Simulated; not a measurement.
# Ta wire along [110], 5 atoms a period: bands by functional and under strain, part 2 of 3

Aim: is the Ta wire along [110], 5 atoms a period a metal or a semiconductor?

DFT PBE, plane waves, PAW; relaxation of a wire's period (the session's first sound run).

So far. Step 2 (The relaxed wire): The cell's length comes to 4.178 Å with spin left out.

**3. Bands of the perfect wire**

This step: DFT PBE, plane waves, PAW; channels and complex bands of a perfect wire.

At the relaxed period the Bloch states of the perfect wire are found at each energy: those that move forward count the open channels, and those that decay describe how a disturbance dies away inside the wire itself. An energy step of 0.035 eV is under the 0.039 eV that the program asks for its thermal average at 300 K.

Input file input.yaml:

```yaml
crystal:
  lattice:
    - [10.12, 0.0, 0.0]
    - [0.0, 11.495, 0.0]
    - [0.0, 0.0, 4.1783327264]
  atoms:
    - { symbol: Ta, position: [0.5, 0.500008222, 0.0] }
    - { symbol: Ta, position: [0.341461823, 0.500008222, 0.5] }
    - { symbol: Ta, position: [0.5, 0.327172434, 0.5] }
    - { symbol: Ta, position: [0.5, 0.67284401, 0.5] }
    - { symbol: Ta, position: [0.658538177, 0.500008222, 0.5] }
kpoints:
  mp_grid: { grid: [1, 1, 20] }
  band_path: { path: ["Γ", Z], npoints: 50 }
scf:
  occupations: { method: fermi_dirac, width: 0.05 }
hamiltonian:
  xc: pbe
output:
  transmission:
    e_range: [-2, 2]
    de: 0.035
    kmesh: [1, 1]
    reduced_basis: true
    leads: [[0, 0]]
  dos: { e_range: [-5, 4] }
  write_potential: true
  write_density: true
  volumetric_format: npy
  elf: true
```

The run is started by

```
$ dft run input.yaml --threads 8 --pin off --max-ram 16384MiB --backend cpu --events-out ev --progress --plain --runs-dir out
```

Numbers of over 12 decimals in the logs are rounded to 6 here.

Output:

```text
[...]
Crystal: 5 atoms, lattice volume = 486.063 Å³
Basis set: ecut = 420 eV, 9451 PW (Γ)
Bands: 39, of which v1, the nominal top of the filled ones, is band 33 counted from 1 (32 counted from 0)
Symmetry: 8 space group operations
[...]
k-points: 11 of 20
[...]
SCF iter   1: F=—  HF=-49648.877639 eV  |F-HF|=—  |Δ(HF+E_count)|=         —  Δρ=9.22e-3  dr2=7.60e-1  ethr=1.77e-3  ⟨swp⟩=9.0  Hψ=1954  notcnv=0
[...]
SCF iter   9: F=-49648.765691 eV  HF=-49648.765691 eV  |F-HF|=2.68e-9  |Δ(HF+E_count)|=   3.55e-7  Δρ=1.98e-6  dr2=3.51e-8  ethr=1.54e-10  ⟨swp⟩=9.0  Hψ=1412  notcnv=0
SCF 1 converged in 9 iterations: F = -49648.765691 eV  dr2 = 3.51e-8
[...]
NSCF: frozen V_eff on 51 k-points
transmission: 6 of 36 steps passed
transmission: 12 of 36 steps passed
[...]
transmission: 36 of 36 steps passed
WARN: The output density's exchange-correlation potential varies sharply where the density is thin. Do not read a vacuum level from v_tot or v_xc, or from such a field of the output density. On a cell that repeats whose density bears no net charge and no dipole along the vacuum's axis use v_es (v_loc + v_h of the components); under efield.dipole_correction with no amplitude use v_es + v_field, which holds any externa [...]
SCF converged after 9 iterations
Free energy (F): -49648.765691 eV
[...]
Internal energy: -49648.728791 eV  (E = F + TS)
E sigma→0 (E₀):  -49648.747241 eV
Entropy (-TS):   -0.036899 eV (-7.380 meV/atom)
Fermi energy:    0.897047 eV
[...]
--- Band table (eV; the first three rows and the last of 11) ---
  k-point 0: bands = [... 29 lower, 0.1544, 0.2418, 0.6856, 0.6892, 1.2946, 1.3000, 1.6823, 2.0416, ... 2 higher]
  k-point 1: bands = [... 29 lower, 0.1700, 0.2094, 0.5616, 0.6939, 1.3077, 1.4583, 1.6969, 2.0819, ... 2 higher]
  k-point 2: bands = [... 29 lower, 0.1345, 0.2154, 0.3568, 0.7168, 1.3295, 1.7328, 1.7787, 2.1957, ... 2 higher]
  k-point 10: bands = [... 29 lower, 0.5329, 0.6666, 1.0682, 1.5139, 1.6352, 1.7278, 1.7458, 2.1061, ... 2 higher]
--- Transmission ---
  basis      : 1015 plane waves across, 6 finite elements along
  points     : 1, standing for a mesh of 1 x 1
  filling    : by the input's occupations and mesh, since the crystals that have channels conduct as metals do. If one of these is a semiconductor, that mesh has misplaced its level
  energies   : 115 from -2.000000 to 1.990000 eV about the Fermi level, 0.035000 eV apart; the leads are filled to 0.000000 eV, and channels, transmission and decay are at -0.005000 eV
  crystal 0  : Ta5, at the sites [0, 0], period 4.1783 Å: whole cells are its period
    offset         : up to 0.0000 Å between an atom of the period and one for which it stands
    filled         : 39.6 meV over the level at which it is neutral
    channels       : 2.000000e0 a spin
    conductance    : 1.3583e14 S/m² at 300 K; may be off by some 0.0 % by where its bands' edges are placed, 6.6 % from the distance to neutral
```

Elapsed: 1.8 min, on 8 threads of Arm Neoverse V2, shared host; peak memory 2.9 GiB; 11 min of CPU time.

Numbers from this step:

```
energy at zero smearing                                  : -49648.7472 eV
channels at the energy nearest the Fermi level, one spin : 2
conductance of the lead as this run defines it           : 2.039 G₀
band gap                                                 : 0 eV
```

Table of open channels of the lead, one spin by energy, zero at the Fermi level:

```csv
energy (eV),"open channels of the lead, one spin"
-2.00,4
-1.90,5
-1.79,5
-1.69,4
-1.58,2
-1.48,3
-1.37,5
-1.23,4
-1.12,3
-1.02,2
-0.92,1
-0.81,3
-0.70,5
-0.60,4
-0.49,4
-0.39,4
-0.28,3
-0.18,4
-0.07,2
-0.01,2
0.07,2
0.17,2
0.28,1
0.38,1
0.48,3
0.59,3
0.69,2
0.80,2
0.91,4
1.01,4
1.11,4
1.22,5
1.36,6
1.47,6
1.57,6
1.68,6
1.78,6
1.89,4
1.99,4
```

The slowest values at each energy, most degenerate partners merged, listed up to 1.5 1/Å. Im kz of the slowest decaying states against energy, zero at the Fermi level:

```csv
energy (eV),decay 1 (Å⁻¹),decay 2 (Å⁻¹),decay 3 (Å⁻¹),decay 4 (Å⁻¹)
-2.000,0.130,0.137,0.198,0.474
-1.790,0.141,0.275,0.480,0.503
-1.615,0.0491,0.0938,0.102,0.308
-1.405,0.136,0.333,0.425,0.466
-1.195,0.150,0.274,0.350,0.366
-0.985,0.104,0.141,0.201,0.241
-0.810,0.114,0.153,0.245,0.320
-0.600,0.0907,0.302,0.348,0.352
-0.390,0.173,0.254,0.306,0.339
-0.215,0.0478,0.203,0.244,0.276
-0.005,0.0649,0.204,0.215,0.220
0.205,0.0621,0.0647,0.183,0.224
0.415,0.158,0.206,0.213,0.227
0.590,0.125,0.187,0.197,0.257
0.800,0.0217,0.0470,0.0706,0.208
1.010,0.0791,0.113,0.135,0.318
1.185,0.0541,0.218,0.230,0.325
1.395,0.0588,0.237,0.291,0.321
1.605,0.137,0.214,0.302,0.312
1.815,0.186,0.188,0.249,0.250
```

The electronic bands at the labelled points (eV, zero at the Fermi level):

```csv
point,band 30,band 31,band 32,band 33,band 34,band 35,band 36,band 37
Γ,-0.74,-0.66,-0.21,-0.21,0.40,0.40,0.79,1.14
halfway,-0.83,-0.78,-0.41,-0.10,0.52,0.97,1.49,1.68
Z,-0.36,-0.23,0.17,0.62,0.74,0.83,0.85,1.21
```

Electrostatic potential energy in the ca plane at fractional y = 0.500, with atoms of Ta within 0.2 Å of it. With pseudopotentials it is smooth inside the atoms' cores, unlike the true potential.

Ten even steps from '0' (-73 eV) to '9' (4 eV), each cell a mean:
```
99999999999999
99999999999999
99999999999999
99999999999999
99999999999999
99998877789999
99997643468999
99986300147899
99986300147899
77887644568887
23688888888753
00479999998620
01578999998631
55788766788865
88887521357888
99986300047899
99986411257999
99998765678999
99999888899999
99999999999999
99999999999999
99999999999999
99999999999999
99999999999999
```
Columns run along c (4.2 Å; values clipped at the 3rd and 97th percentile), rows up along a (10.1 Å). Atoms in or near the plane, at fractional coordinates: Ta at (0.00, 0.50), Ta at (0.50, 0.34), Ta at (0.50, 0.66).

ELF in the ca plane at fractional y = 0.500, with atoms of Ta within 0.2 Å of it. It is the smooth field of the valence electrons, not physical close to the nuclei.

Values, 24 rows by 14 columns, each cell a mean:
```
0.00 0.00 0.00 0.00 0.00 0.00 0.00 0.00 0.00 0.00 0.00 0.00 0.00 0.00
0.02 0.02 0.02 0.02 0.01 0.01 0.01 0.01 0.01 0.01 0.01 0.02 0.02 0.02
0.08 0.08 0.06 0.05 0.04 0.03 0.02 0.02 0.02 0.03 0.04 0.05 0.07 0.08
0.20 0.18 0.14 0.10 0.06 0.04 0.03 0.03 0.03 0.05 0.08 0.11 0.16 0.19
0.36 0.32 0.23 0.15 0.08 0.05 0.04 0.04 0.04 0.06 0.11 0.17 0.27 0.33
0.52 0.46 0.30 0.19 0.14 0.17 0.24 0.26 0.22 0.16 0.14 0.21 0.37 0.49
0.62 0.56 0.35 0.22 0.36 0.60 0.67 0.65 0.67 0.55 0.26 0.24 0.44 0.58
0.57 0.56 0.39 0.26 0.55 0.73 0.39 0.20 0.57 0.72 0.40 0.28 0.48 0.56
0.29 0.36 0.40 0.30 0.48 0.68 0.44 0.28 0.58 0.66 0.36 0.33 0.41 0.34
0.34 0.34 0.34 0.33 0.31 0.43 0.55 0.57 0.52 0.39 0.30 0.34 0.33 0.34
0.63 0.68 0.52 0.29 0.29 0.26 0.20 0.19 0.22 0.28 0.28 0.33 0.63 0.67
0.16 0.49 0.63 0.29 0.25 0.39 0.38 0.36 0.40 0.37 0.20 0.38 0.67 0.38
0.39 0.61 0.61 0.29 0.27 0.34 0.28 0.26 0.31 0.34 0.23 0.36 0.69 0.55
0.58 0.56 0.40 0.31 0.29 0.27 0.32 0.33 0.30 0.27 0.30 0.32 0.48 0.57
0.22 0.27 0.36 0.33 0.38 0.59 0.61 0.56 0.64 0.55 0.32 0.35 0.33 0.25
0.44 0.48 0.41 0.28 0.55 0.70 0.29 0.09 0.50 0.70 0.40 0.31 0.46 0.46
0.62 0.57 0.37 0.24 0.49 0.72 0.60 0.49 0.68 0.69 0.35 0.26 0.46 0.59
0.59 0.52 0.33 0.20 0.23 0.39 0.52 0.54 0.49 0.35 0.19 0.23 0.41 0.55
0.45 0.40 0.27 0.17 0.10 0.08 0.09 0.09 0.08 0.09 0.12 0.19 0.33 0.42
0.28 0.25 0.19 0.13 0.07 0.05 0.03 0.03 0.03 0.05 0.09 0.14 0.21 0.26
0.13 0.13 0.10 0.08 0.05 0.04 0.03 0.02 0.03 0.04 0.06 0.08 0.11 0.13
0.05 0.04 0.04 0.03 0.02 0.02 0.02 0.02 0.02 0.02 0.03 0.03 0.04 0.04
0.01 0.01 0.01 0.01 0.01 0.00 0.00 0.00 0.00 0.00 0.01 0.01 0.01 0.01
0.00 0.00 0.00 0.00 0.00 0.00 0.00 0.00 0.00 0.00 0.00 0.00 0.00 0.00
```
Columns run along c (4.2 Å), rows up along a (10.1 Å). Atoms in or near the plane, at fractional coordinates: Ta at (0.00, 0.50), Ta at (0.50, 0.34), Ta at (0.50, 0.66).

Valence density in the ca plane at fractional y = 0.500, with atoms of Ta within 0.2 Å of it. It is the smooth field of the valence electrons, not physical close to the nuclei.

Ten even steps from '0' (0.0 e/Å³) to '9' (4.4 e/Å³), each cell a mean:
```
00000000000000
00000000000000
00000000000000
00000000000000
00000000000000
00000011000000
00001367520000
00003798961000
00003799961000
21111356421111
87310111101157
89620000001289
99510000001279
54211122211124
00002588741000
00003898971000
00002699851000
00000133210000
00000000000000
00000000000000
00000000000000
00000000000000
00000000000000
00000000000000
```
Columns run along c (4.2 Å), rows up along a (10.1 Å). Atoms in or near the plane, at fractional coordinates: Ta at (0.00, 0.50), Ta at (0.50, 0.34), Ta at (0.50, 0.66).

By hand: the program gives 1.3583 × 10^14 S/m² over the cell's cross-section of 116.33 Å² = 1.163 × 10^-18 m², so one cell conducts 1.580 × 10^-4 S. Divided by G0 = 2e²/h = 7.748 × 10^-5 S this is 2.04 G0, a resistance of 6.33 kΩ.

At the computed energy nearest the Fermi level there are 2 channels a spin, and the thermal average gives 2.04 G₀.

**4. Levels at the same atoms, level LDA, cutoff 420 eV**

This step: DFT LDA, plane waves, PAW; bands of a perfect wire at the PBE geometry.

The atoms stay at the PBE geometry and the functional changes. At fixed atoms LDA and the gradient-corrected functionals usually give like bands; this run checks that. Against the first PBE run of this kind, the mesh along the wire has 15 points against 20.

input.yaml, the sections that differ from step 3:

```yaml
kpoints:
  mp_grid: { grid: [1, 1, 15] }
  band_path: { path: ["Γ", Z], npoints: 50 }
hamiltonian:
  xc: lda
# crystal, scf: as in step 3
# output: removed
```

Output:

```text
[...]
Crystal: 5 atoms, lattice volume = 486.063 Å³
Basis set: ecut = 420 eV, 9451 PW (Γ)
Bands: 39, of which v1, the nominal top of the filled ones, is band 33 counted from 1 (32 counted from 0)
Symmetry: 8 space group operations
[...]
k-points: 8 of 15
[...]
SCF iter   1: F=—  HF=-48399.205411 eV  |F-HF|=—  |Δ(HF+E_count)|=         —  Δρ=9.88e-3  dr2=9.19e-1  ethr=1.77e-3  ⟨swp⟩=9.0  Hψ=1449  notcnv=0
[...]
SCF iter   9: F=-48399.014176 eV  HF=-48399.014176 eV  |F-HF|=2.28e-9  |Δ(HF+E_count)|=   1.13e-7  Δρ=1.55e-6  dr2=2.20e-8  ethr=1.54e-10  ⟨swp⟩=8.1  Hψ=960  notcnv=0
SCF 1 converged in 9 iterations: F = -48399.014176 eV  dr2 = 2.20e-8
[...]
SCF converged after 9 iterations
Free energy (F): -48399.014176 eV
[...]
Internal energy: -48398.970772 eV  (E = F + TS)
E sigma→0 (E₀):  -48398.992474 eV
Entropy (-TS):   -0.043404 eV (-8.681 meV/atom)
Fermi energy:    0.630123 eV
[...]
--- Band table (eV; the first three rows and the last of 8) ---
  k-point 0: bands = [... 29 lower, -0.1248, -0.0322, 0.3937, 0.4220, 0.9990, 1.0318, 1.4218, 1.7947, ... 2 higher]
  k-point 1: bands = [... 29 lower, -0.0980, -0.0905, 0.2046, 0.4372, 1.0125, 1.2882, 1.4425, 1.8719, ... 2 higher]
  k-point 2: bands = [... 29 lower, -0.2017, -0.0305, -0.0210, 0.4761, 1.0477, 1.4902, 1.7479, 2.0333, ... 2 higher]
  k-point 7: bands = [... 29 lower, 0.2243, 0.4346, 0.7563, 1.1405, 1.2809, 1.4693, 1.5364, 1.7324, ... 2 higher]
```

Wall time 4.1 s (8 threads); peak memory 1.2 GiB; 30 s of CPU time.

This step gave:

```yaml
energy_at_zero_smearing: -48398.9925 eV
```

The electronic bands at the labelled points (eV, zero at the Fermi level):

```csv
point,band 30,band 31,band 32,band 33,band 34,band 35,band 36,band 37
Γ,-0.76,-0.66,-0.24,-0.21,0.37,0.40,0.79,1.16
halfway,-0.87,-0.78,-0.42,-0.09,0.48,0.95,1.46,1.65
Z,-0.38,-0.21,0.14,0.58,0.74,0.79,0.81,1.15
```

Bands cross the Fermi level, as under PBE at the relaxed period.

**5. Another level of theory, level PBEsol, cutoff 420 eV**

This step: DFT PBEsol, plane waves, PAW; bands of a perfect wire at the PBE geometry.

The atoms stay at the PBE geometry and the functional changes. At fixed atoms LDA and the gradient-corrected functionals usually give like bands; this run checks that. Against the first PBE run of this kind, the mesh along the wire has 15 points against 20.

input.yaml: that of step 4 with these lines changed.

```diff
@@ -17,2 +17,2 @@
 hamiltonian:
-  xc: lda
+  xc: pbesol
```

Output:

```text
[...]
Crystal: 5 atoms, lattice volume = 486.063 Å³
Basis set: ecut = 420 eV, 9451 PW (Γ)
Bands: 39, of which v1, the nominal top of the filled ones, is band 33 counted from 1 (32 counted from 0)
Symmetry: 8 space group operations
[...]
k-points: 8 of 15
[...]
--- Band table (eV; the first three rows and the last of 8) ---
  k-point 0: bands = [... 29 lower, 0.0704, 0.1595, 0.6023, 0.6112, 1.2068, 1.2107, 1.6536, 2.0327, ... 2 higher]
  k-point 1: bands = [... 29 lower, 0.0978, 0.1035, 0.4069, 0.6257, 1.2203, 1.4729, 1.6771, 2.1051, ... 2 higher]
  k-point 2: bands = [... 29 lower, -0.0025, 0.1675, 0.1757, 0.6625, 1.2558, 1.7289, 1.9350, 2.2715, ... 2 higher]
  k-point 7: bands = [... 29 lower, 0.4235, 0.6066, 0.9559, 1.3463, 1.4794, 1.6747, 1.7479, 1.9495, ... 2 higher]
[key lines of the parts left out:]
SCF converged after 9 iterations
Free energy (F): -49018.863945 eV
Fermi energy:    0.820346 eV
```

Wall time 4.2 s (8 threads); peak memory 1.2 GiB; 30 s of CPU time.

Electronic bands along the path, in eV, zero at the Fermi level:

```csv
point,band 30,band 31,band 32,band 33,band 34,band 35,band 36,band 37
Γ,-0.75,-0.66,-0.22,-0.21,0.39,0.39,0.83,1.21
halfway,-0.85,-0.78,-0.42,-0.10,0.50,1.00,1.50,1.68
Z,-0.37,-0.23,0.16,0.60,0.73,0.82,0.83,1.19
```

Bands cross the Fermi level, as under PBE at the relaxed period.

**6. Another level of theory, level r2SCAN, cutoff 500 eV**

This step: DFT r2SCAN, plane waves, PAW; bands of a perfect wire at the PBE geometry.

The atoms stay at the PBE geometry and the functional changes. r2SCAN also reads the kinetic-energy density; it often gives larger moments and wider gaps than PBE, at a higher cost. Against the first PBE run of this kind, the cutoff is 500 eV against 420 and the mesh along the wire has 15 points against 20.

input.yaml: that of step 5 with these lines changed.

```diff
@@ -17,2 +17,2 @@
 hamiltonian:
-  xc: pbesol
+  xc: r2scan
```

Output:

```text
[...]
Crystal: 5 atoms, lattice volume = 486.063 Å³
Basis set: ecut = 500 eV, 12327 PW (Γ), exchange–correlation on 300×360×128 points (64 copies of the dense FFT grid, shifted against one another)
Bands: 39, of which v1, the nominal top of the filled ones, is band 33 counted from 1 (32 counted from 0)
Symmetry: 8 space group operations
[...]
k-points: 8 of 15
[...]
--- Band table (eV; the first three rows and the last of 8) ---
  k-point 0: bands = [... 29 lower, 0.1248, 0.2035, 0.5871, 0.7326, 1.2995, 1.4288, 1.8110, 2.1538, ... 2 higher]
  k-point 1: bands = [... 29 lower, 0.1550, 0.1587, 0.5009, 0.6028, 1.4435, 1.5899, 1.8378, 2.2208, ... 2 higher]
  k-point 2: bands = [... 29 lower, 0.0825, 0.2070, 0.2411, 0.6426, 1.4819, 1.8979, 2.0770, 2.3868, ... 2 higher]
  k-point 7: bands = [... 29 lower, 0.4122, 0.6000, 1.1573, 1.4831, 1.6304, 1.8392, 1.9567, 2.1624, ... 2 higher]
[key lines of the parts left out:]
SCF converged after 9 iterations
Free energy (F): -49708.240908 eV
Fermi energy:    0.917474 eV
```

Elapsed: 9.5 s, on 8 threads; peak memory 2 GiB.

Bands cross the Fermi level, as under PBE at the relaxed period.

**7. Two-component spinors**

This step: DFT PBE, plane waves, fully relativistic PAW; bands of a perfect wire with spin-orbit coupling.

Spin-orbit coupling mixes the spins and splits bands that cross or touch without it, so it can open or close channels. Fully relativistic datasets take the place of the scalar ones. Against the first PBE run of this kind, the mesh along the wire has 12 points against 20.

input.yaml: that of step 6 with these lines changed.

```diff
@@ -12,3 +12,3 @@
 kpoints:
-  mp_grid: { grid: [1, 1, 15] }
+  mp_grid: { grid: [1, 1, 12] }
   band_path: { path: ["Γ", Z], npoints: 50 }
@@ -17,2 +17,6 @@
 hamiltonian:
-  xc: r2scan
+  xc: pbe
+  pseudopotentials: { kind: paw_fr }
+magnetization:
+  noncollinear: true
+  spin_orbit: true
```

Output:

```text
[...]
non-collinear run that drives no moment, with spin-orbit: no starting moment large enough to seed its density (crystal.atoms[].spin), no starting occupations that ask for one, no magnetisation constraint and no magnetic field, so the semilocal B_xc is pinned to zero
Crystal: 5 atoms, lattice volume = 486.063 Å³
Basis set: ecut = 420 eV, 9451 PW (Γ)
Bands: 78, of which v1, the nominal top of the filled ones, is band 65 counted from 1 (64 counted from 0)
Symmetry: 8 space group operations + 8 with time reversal
[...]
k-points: 7 of 12
Projection manifold: j_resolved (fully-relativistic pseudo-atomic orbitals)
[...]
SCF iter   1: F=—  HF=-49771.417888 eV  |F-HF|=—  |Δ(HF+E_count)|=         —  Δρ=4.38e-2  dr2=4.95e1  dr2_m=0.00e0 (ungated)  ethr=3.10e-3  |M|=0.00e0 ∫|m|=0.00e0 μB  |m|>n=0.0e0 m-floor=0.0e0 τ_xc=0.0e0  β_m=1.00  ⟨swp⟩=9.3  Hψ=1463  notcnv=0
[...]
spin=Noncollinear: LDOS preconditioning applied to the charge; magnetization (m_x, m_y, m_z) channels mix plain (no charge-response kernel on spin).
SCF iter   2: F=—  HF=-49790.927349 eV  |F-HF|=—  |Δ(HF+E_count)|=    1.95e1  Δρ=8.30e-2  dr2=2.96e2  dr2_m=0.00e0 (ungated)  ethr=3.10e-3  |M|=0.00e0 ∫|m|=0.00e0 μB  |m|>n=0.0e0 m-floor=0.0e0 τ_xc=0.0e0  β_m=0.53  ⟨swp⟩=14.3  Hψ=2100  notcnv=0  defer=40  recentre
[...]
SCF iter  12: F=-49761.420266 eV  HF=-49761.420266 eV  |F-HF|=1.07e-9  |Δ(HF+E_count)|=   1.01e-8  Δρ=1.59e-6  dr2=1.82e-8  dr2_m=0.00e0 (ungated)  ethr=1.54e-10  |M|=0.00e0 ∫|m|=0.00e0 μB  |m|>n=0.0e0 m-floor=0.0e0 τ_xc=0.0e0  ⟨swp⟩=14.7  Hψ=1286  notcnv=0
SCF 1 converged in 12 iterations: F = -49761.420266 eV  dr2 = 1.82e-8
[...]
SCF converged after 12 iterations
Magnetization: |M| = 0.0000 μB,  M = (+0.0000, +0.0000, +0.0000) μB
Absolute magnetization: 0.0000 μB (∫|m|)
  site 0: m = (+0.0000, +0.0000, +0.0000) μB, |m| = 0.0000 μB  (R = 1.09 Å)
  site 1: m = (+0.0000, +0.0000, +0.0000) μB, |m| = 0.0000 μB  (R = 1.05 Å)
  site 2: m = (+0.0000, +0.0000, +0.0000) μB, |m| = 0.0000 μB  (R = 1.05 Å)
  site 3: m = (+0.0000, +0.0000, +0.0000) μB, |m| = 0.0000 μB  (R = 1.05 Å)
  site 4: m = (+0.0000, +0.0000, +0.0000) μB, |m| = 0.0000 μB  (R = 1.05 Å)
Free energy (F): -49761.420266 eV
[...]
Internal energy: -49761.388097 eV  (E = F + TS)
E sigma→0 (E₀):  -49761.404181 eV
Entropy (-TS):   -0.032169 eV (-6.434 meV/atom)
Fermi energy:    0.904359 eV
[...]
--- Band table (eV; the first three rows and the last of 7) ---
  k-point 0: bands = [... 61 lower, 0.2508, 0.6302, 0.6302, 0.7171, 0.7171, 1.2627, 1.2627, 1.3365, ... 9 higher]
  k-point 1: bands = [... 61 lower, 0.2275, 0.4120, 0.4120, 0.7032, 0.7032, 1.3151, 1.3151, 1.6039, ... 9 higher]
  k-point 2: bands = [... 61 lower, 0.1717, 0.3207, 0.3207, 0.7488, 0.7488, 1.3675, 1.3675, 1.7487, ... 9 higher]
  k-point 6: bands = [... 61 lower, 0.6591, 1.0778, 1.0778, 1.4798, 1.4798, 1.5849, 1.5849, 1.6759, ... 9 higher]
```

Elapsed: 60 s, on 8 threads; peak memory 4.3 GiB; 7.8 min of CPU time.

Numbers from this step:

```
energy at zero smearing : -49761.4042 eV
```

The electronic bands at the labelled points (eV, zero at the Fermi level):

```csv
point,band 61,band 62,band 63,band 64,band 65,band 66,band 67,band 68
Γ,-0.65,-0.65,-0.27,-0.27,-0.19,-0.19,0.36,0.36
halfway,-0.79,-0.79,-0.41,-0.41,-0.12,-0.12,0.51,0.51
Z,-0.25,-0.25,0.17,0.17,0.58,0.58,0.68,0.68
```

Bands cross the Fermi level, as under PBE at the relaxed period, with no moment.

(Continued in part 3 of 3.)

[Logs are printed without paths, hosts, clocks, repeated set-up lines and the standing remarks that a program may print on its own settings, such as how far it seeks lower states.]

[Hosts, paths, dates, database ids (printed as entryN), source tags and the programs' standing remarks are cut or masked in the printed files.]
